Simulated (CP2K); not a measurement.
## NEXAFS of 4-fluoropyridine from linear-response TDDFT

Where do the core excitations of 4-fluoropyridine lie (C K edge), and which settings decide that?

Calculated with CP2K 2026.2; linear-response TDDFT with core-valence separation, all-electron GAPW.

Report form: the programs' logs are mostly left out.

## Step 1: The structure

Bond lengths: F1–C2 1.340 Å, C2–C3 1.385 Å, C3–C4 1.381 Å, C4–N5 1.352 Å, N5–C6 1.352 Å, C2–C7 1.385 Å, C6–C7 1.381 Å, C3–H8 1.082 Å, C4–H9 1.086 Å, C6–H10 1.086 Å, C7–H11 1.082 Å. Angles: F1–C2–C3 119.4°, F1–C2–C7 119.4°, C3–C2–C7 121.1°, C2–C3–C4 117.3°, C2–C3–H8 121.0°, C4–C3–H8 121.7°, C3–C4–N5 123.6°, C3–C4–H9 121.2°, N5–C4–H9 115.2°, C4–N5–C6 117.1°, N5–C6–C7 123.6°, N5–C6–H10 115.2°, C7–C6–H10 121.2°, C2–C7–C6 117.3°.

## Step 2: Geometry

The start structure is a rough guess, built from the bonding pattern.

Input file run.inp:

```
&GLOBAL
  PROJECT mol
  RUN_TYPE GEO_OPT
  PRINT_LEVEL LOW
  PREFERRED_DIAG_LIBRARY SCALAPACK
&END GLOBAL
&MOTION
  &GEO_OPT
    OPTIMIZER BFGS
    MAX_ITER 60
    MAX_FORCE 6.0E-4
    MAX_DR 6.0E-3
    RMS_DR 3.0E-3
  &END GEO_OPT
&END MOTION
&FORCE_EVAL
  &DFT
    BASIS_SET_FILE_NAME BASIS_MOLOPT_UZH
    POTENTIAL_FILE_NAME POTENTIAL_UZH
    CHARGE 0
    &MGRID
      CUTOFF 320
      REL_CUTOFF 40
    &END MGRID
    &SCF
      EPS_SCF 1.0E-6
      MAX_SCF 60
    &END SCF
    &XC
      &XC_FUNCTIONAL PBE
      &END XC_FUNCTIONAL
    &END XC
  &END DFT
  &SUBSYS
    &CELL
      ABC 12 12 12
      PERIODIC XYZ
    &END CELL
    &TOPOLOGY
      &CENTER_COORDINATES
      &END CENTER_COORDINATES
    &END TOPOLOGY
    &COORD
      F    -1.000000    2.266400    0.044900
      C    -0.459300    1.041000    0.020600
      C    -1.287500   -0.069000    0.033400
      C    -0.682700   -1.310000    0.007300
      N     0.656900   -1.488800   -0.029500
      C     1.427500   -0.377900   -0.040800
      C     0.918500    0.905400   -0.016800
      H    -2.363600    0.039200    0.062700
      H    -1.271800   -2.222700    0.015400
      H     2.498400   -0.557400   -0.070500
      H     1.563700    1.773800   -0.026700
    &END COORD
    &KIND F
      BASIS_SET TZV2P-MOLOPT-PBE-GTH-q7
      POTENTIAL GTH-PBE-q7
    &END KIND
    &KIND C
      BASIS_SET TZV2P-MOLOPT-PBE-GTH-q4
      POTENTIAL GTH-PBE-q4
    &END KIND
    &KIND N
      BASIS_SET TZV2P-MOLOPT-PBE-GTH-q5
      POTENTIAL GTH-PBE-q5
    &END KIND
    &KIND H
      BASIS_SET TZV2P-MOLOPT-PBE-GTH-q1
      POTENTIAL GTH-PBE-q1
    &END KIND
  &END SUBSYS
&END FORCE_EVAL
```

On the command line:

```bash
> OMP_NUM_THREADS=2 cp2k.psmp -i run.inp -o run.out
```

The job ended after 4 min (2 threads of Arm Neoverse V2, shared host; peak memory 0.98 GiB).

The optimisation converged. Bond lengths (Å): F1–C2 1.363, C2–C3 1.390, C2–C7 1.390, C3–C4 1.400, C4–N5 1.345, N5–C6 1.346, C6–C7 1.399, C–H 1.088 to 1.093.

## Step 3: C K edge, PBEh(45%), aug-cc-pVDZ

One atom of each bonding pattern is excited: C2 (bonded to 2 C and F), C3 (bonded to 2 C and H), counted 2 times and C4 (bonded to C, N and H), counted 2 times.

Input file run.inp:

```
&GLOBAL
  PROJECT mol
  RUN_TYPE ENERGY
  PRINT_LEVEL LOW
  PREFERRED_DIAG_LIBRARY SCALAPACK
&END GLOBAL
&FORCE_EVAL
  &DFT
    BASIS_SET_FILE_NAME EMSL_BASIS_SETS
    POTENTIAL_FILE_NAME POTENTIAL
    AUTO_BASIS RI_XAS MEDIUM
    CHARGE 0
    &MGRID
      CUTOFF 300
      REL_CUTOFF 50
      NGRIDS 5
    &END MGRID
    &QS
      METHOD GAPW
    &END QS
    &POISSON
      PERIODIC NONE
      PSOLVER WAVELET
    &END POISSON
    &SCF
      SCF_GUESS ATOMIC
      EPS_SCF 1.0E-07
      MAX_SCF 60
    &END SCF
    &XC
      &XC_FUNCTIONAL
        &HYB_GGA_XC_PBEH
          _BETA 0.45
        &END HYB_GGA_XC_PBEH
      &END XC_FUNCTIONAL
      &HF
        FRACTION 0.45
        &MEMORY
          MAX_MEMORY 4800
        &END MEMORY
      &END HF
    &END XC
    &XAS_TDP
      &DONOR_STATES
        DEFINE_EXCITED BY_INDEX
        ATOM_LIST 2 3 4
        STATE_TYPES 1s 1s 1s
        N_SEARCH 7
        LOCALIZE
      &END DONOR_STATES
      TAMM_DANCOFF T
      N_EXCITED 30
      GRID C 150 200
      &KERNEL
        RI_REGION 3
        &XC_FUNCTIONAL
          &HYB_GGA_XC_PBEH
            _BETA 0.45
          &END HYB_GGA_XC_PBEH
        &END XC_FUNCTIONAL
        &EXACT_EXCHANGE
          FRACTION 0.45
        &END EXACT_EXCHANGE
      &END KERNEL
    &END XAS_TDP
    &LOCALIZE
    &END LOCALIZE
  &END DFT
  &SUBSYS
    &CELL
      ABC 13 13 13
      PERIODIC NONE
    &END CELL
    &TOPOLOGY
      &CENTER_COORDINATES
      &END CENTER_COORDINATES
    &END TOPOLOGY
    &COORD
      F    -1.015685    2.295105    0.047451
      C    -0.466293    1.047614    0.023750
      C    -1.291057   -0.071340    0.037788
      C    -0.663572   -1.322642    0.005195
      N     0.668469   -1.504548   -0.038105
      C     1.425167   -0.391310   -0.044786
      C     0.916481    0.911640   -0.015904
      H    -2.374508    0.026980    0.071501
      H    -1.271585   -2.230332    0.013072
      H     2.506262   -0.545898   -0.076371
      H     1.566322    1.784731   -0.023592
    &END COORD
    &KIND F
      BASIS_SET aug-cc-pVDZ
      POTENTIAL ALL
    &END KIND
    &KIND C
      BASIS_SET aug-cc-pVDZ
      POTENTIAL ALL
    &END KIND
    &KIND N
      BASIS_SET aug-cc-pVDZ
      POTENTIAL ALL
    &END KIND
    &KIND H
      BASIS_SET aug-cc-pVDZ
      POTENTIAL ALL
    &END KIND
  &END SUBSYS
&END FORCE_EVAL
```

The job ended after 79 s (2 threads; peak memory 2.1 GiB; 2.3 min of CPU time).

197 basis functions. The leading line of an atom is its first one with 35 % of the strongest within 2.5 eV of its lowest line over the strength cut. The first lines with a strength over 0.0015, states within 0.01 eV together:

```tsv
atom	energy (eV)	states	strength, one atom
C2 (bonded to 2 C and F)	283.42	1	0.0631
	286.42	1	0.0468
	288.72	1	0.0016
	289.36	1	0.0050
	289.66	1	0.0060
	290.40	1	0.0047
	290.56	1	0.0032
C3 (bonded to 2 C and H), 2 alike	281.62	1	0.0485
	284.67	1	0.0133
	285.50	1	0.0020
	286.14	1	0.0017
	286.37	1	0.0050
	287.16	1	0.0024
	287.38	1	0.0018
C4 (bonded to C, N and H), 2 alike	281.75	1	0.0580
	285.49	1	0.0121
	286.50	1	0.0023
	287.15	1	0.0040
	287.73	1	0.0029
	287.98	1	0.0050
	288.35	1	0.0103
```

On this uncorrected scale the thresholds (GW2X ionisation energy less its shift, from the run below) lie at C2 289.2, C3 286.7 and C4 287.5 eV; lines above them are discretised continuum.

Broadened with Gaussians of full width 0.5 eV, alike atoms added (oscillator strength per eV; rows of zeros left out):

```tsv
E (eV)	sum	C2	C3	C4
281.00	0.003	0.000	0.003	0.000
281.25	0.055	0.000	0.041	0.014
281.50	0.265	0.000	0.155	0.110
281.75	0.367	0.000	0.150	0.217
282.00	0.146	0.000	0.037	0.109
282.25	0.016	0.000	0.002	0.014
282.50	0.001	0.000	0.000	0.000
282.75	0.001	0.001	0.000	0.000
283.00	0.018	0.018	0.000	0.000
283.25	0.087	0.087	0.000	0.000
283.50	0.109	0.109	0.000	0.000
283.75	0.035	0.035	0.000	0.000
284.00	0.004	0.003	0.000	0.001
284.25	0.008	0.000	0.007	0.000
284.50	0.037	0.000	0.037	0.000
284.75	0.046	0.000	0.046	0.000
285.00	0.018	0.000	0.015	0.003
285.25	0.029	0.000	0.005	0.024
285.50	0.054	0.000	0.008	0.045
285.75	0.031	0.001	0.009	0.021
286.00	0.030	0.012	0.014	0.003
286.25	0.091	0.063	0.024	0.005
286.50	0.112	0.082	0.020	0.009
286.75	0.047	0.027	0.011	0.008
287.00	0.031	0.002	0.015	0.014
287.25	0.038	0.000	0.021	0.017
287.50	0.039	0.000	0.024	0.014
287.75	0.048	0.001	0.024	0.024
288.00	0.067	0.000	0.029	0.037
288.25	0.083	0.000	0.032	0.050
288.50	0.061	0.002	0.023	0.036
288.75	0.046	0.004	0.020	0.022
289.00	0.065	0.005	0.023	0.036
289.25	0.082	0.011	0.028	0.044
289.50	0.081	0.016	0.035	0.030
289.75	0.046	0.012	0.018	0.015
290.00	0.025	0.005	0.003	0.016
290.25	0.026	0.010	0.002	0.014
290.50	0.030	0.016	0.006	0.008
290.75	0.050	0.012	0.018	0.021
291.00	0.110	0.008	0.044	0.057
291.25	0.122	0.012	0.042	0.067
```

## Step 4: GW2X correction, C K edge

Changed: GW2X switched on. The orbitals of the earlier run with this functional and basis are copied in, so most of the SCF is skipped.

Changes to run.inp since step 3:

```diff
@@ -25,3 +25,3 @@
     &SCF
-      SCF_GUESS ATOMIC
+      SCF_GUESS RESTART
       EPS_SCF 1.0E-07
@@ -64,2 +64,4 @@
       &END KERNEL
+      &GW2X
+      &END GW2X
     &END XAS_TDP
```

The job ended after 33 s (2 threads; peak memory 2.2 GiB; 58 s of CPU time).

The closing ENERGY line (-345.571 Ha) differs from the SCF total energy (-347.199 Ha); it is printed after the GW2X step and isn't used here.

Against PBEh(45%) in aug-cc-pVDZ, the leading lines move by +5.87 eV (C2, to 289.29), +5.79 eV (C3, to 287.41) and +5.81 eV (C4, to 287.56).

```tsv
atom	GW2X shift (eV)	core ionisation energy (eV)	leading line (eV)	term value (eV)
C2	5.88	295.07	289.29	5.78
C3	5.79	292.52	287.41	5.11
C4	5.81	293.29	287.56	5.73
```

## Step 5: Another functional, C K edge

Changed: functional from PBEh(45%) to PBEh(60%).

Changes to run.inp since step 3:

```diff
@@ -32,3 +32,3 @@
         &HYB_GGA_XC_PBEH
-          _BETA 0.45
+          _BETA 0.60
         &END HYB_GGA_XC_PBEH
@@ -36,3 +36,3 @@
       &HF
-        FRACTION 0.45
+        FRACTION 0.6
         &MEMORY
@@ -57,3 +57,3 @@
           &HYB_GGA_XC_PBEH
-            _BETA 0.45
+            _BETA 0.60
           &END HYB_GGA_XC_PBEH
@@ -61,3 +61,3 @@
         &EXACT_EXCHANGE
-          FRACTION 0.45
+          FRACTION 0.6
         &END EXACT_EXCHANGE
```

Run time: 79 s. Hardware: 2 threads; peak memory 2.1 GiB; 2.3 min of CPU time.

Against PBEh(45%) in aug-cc-pVDZ, the leading lines move by +3.87 eV (C2, to 287.29), +4.10 eV (C3, to 285.72) and +3.90 eV (C4, to 285.65); the strength of C2's goes from 0.0631 to 0.0724. The next line of C2 over the strength cut lies 3.14 eV higher, against 3.00.

## Step 6: Another basis, C K edge

Changed: basis from aug-cc-pVDZ to pc-2.

Changes to run.inp since step 3:

```diff
@@ -91,3 +91,3 @@
     &KIND F
-      BASIS_SET aug-cc-pVDZ
+      BASIS_SET pc-2
       POTENTIAL ALL
@@ -95,3 +95,3 @@
     &KIND C
-      BASIS_SET aug-cc-pVDZ
+      BASIS_SET pc-2
       POTENTIAL ALL
@@ -99,3 +99,3 @@
     &KIND N
-      BASIS_SET aug-cc-pVDZ
+      BASIS_SET pc-2
       POTENTIAL ALL
@@ -103,3 +103,3 @@
     &KIND H
-      BASIS_SET aug-cc-pVDZ
+      BASIS_SET pc-2
       POTENTIAL ALL
```

Wall time 1.9 min (2 threads); peak memory 3.4 GiB; 3.4 min of CPU time.

Against PBEh(45%) in aug-cc-pVDZ, the leading lines move by -0.32 eV (C2, to 283.10), -0.30 eV (C3, to 281.32) and -0.30 eV (C4, to 281.45); the strength of C2's goes from 0.0631 to 0.0672. The next line of C2 over the strength cut lies 3.13 eV higher, against 3.00.

```tsv
atom	energy (eV)	states	strength, one atom
C2 (bonded to 2 C and F)	283.10	1	0.0672
	286.23	1	0.0520
	289.60	1	0.0030
	289.77	1	0.0124
C3 (bonded to 2 C and H), 2 alike	281.32	1	0.0509
	284.59	1	0.0187
	286.40	1	0.0038
	286.74	1	0.0021
C4 (bonded to C, N and H), 2 alike	281.45	1	0.0611
	285.51	1	0.0184
	287.15	1	0.0031
	287.84	1	0.0032
```

## Step 7: Full TDDFT, C K edge

Changed: the Tamm–Dancoff approximation dropped. The orbitals of the earlier run with this functional and basis are copied in, so most of the SCF is skipped.

Changes to run.inp since step 3:

```diff
@@ -25,3 +25,3 @@
     &SCF
-      SCF_GUESS ATOMIC
+      SCF_GUESS RESTART
       EPS_SCF 1.0E-07
@@ -50,3 +50,3 @@
       &END DONOR_STATES
-      TAMM_DANCOFF T
+      TAMM_DANCOFF F
       N_EXCITED 30
```

The job ended after 30 s (2 threads; peak memory 2.1 GiB).

Against PBEh(45%) in aug-cc-pVDZ, the leading lines stay where they were.

## Step 8: The C K edge level by level

```tsv
level	exact exchange (%)	C2 (eV)	C3 (eV)	C4 (eV)
PBEh(45%)	45	283.42	281.62	281.75
PBEh(60%)	60	287.29	285.72	285.65
PBEh(45%) + GW2X	45	289.29	287.41	287.56
```

Leading lines.

## Step 9: Summary of results

```json
{
  "C 1s ionisation energy, PBEh(45%) + GW2X": "C2 295.07, C3 292.52 and C4 293.29 eV",
  "C K edge, leading lines, PBEh(45%) + GW2X": "C2 289.29 eV, C3 287.41 eV and C4 287.56 eV"
}
```

At the C K edge the leading line of C2 moves from 283.4 eV (PBEh(45%)) to 287.3 eV (PBEh(60%)); with GW2X it lies at 289.3 eV (PBEh(45%)). At PBEh(45%) + GW2X the leading lines run from C3 (bonded to 2 C and H) to C2 (bonded to 2 C and F) over 1.88 eV. Lines are vertical, at one geometry, with no vibrational structure. GW2X ionisation energies and lines can be off by 1 to 2 eV either way, and a good line position may hide errors that cancel. These values hold no scalar relativity, about 0.1 eV for C 1s. Rydberg lines, and the discretised continuum above threshold, depend on the basis and the box.

[Logs are printed without paths, hosts, clocks, repeated set-up lines and the standing remarks that a program may print on its own settings, such as how far it seeks lower states.]

[Hosts, paths, dates, database ids (printed as entryN), source tags and the programs' standing remarks are cut or masked in the printed files.]
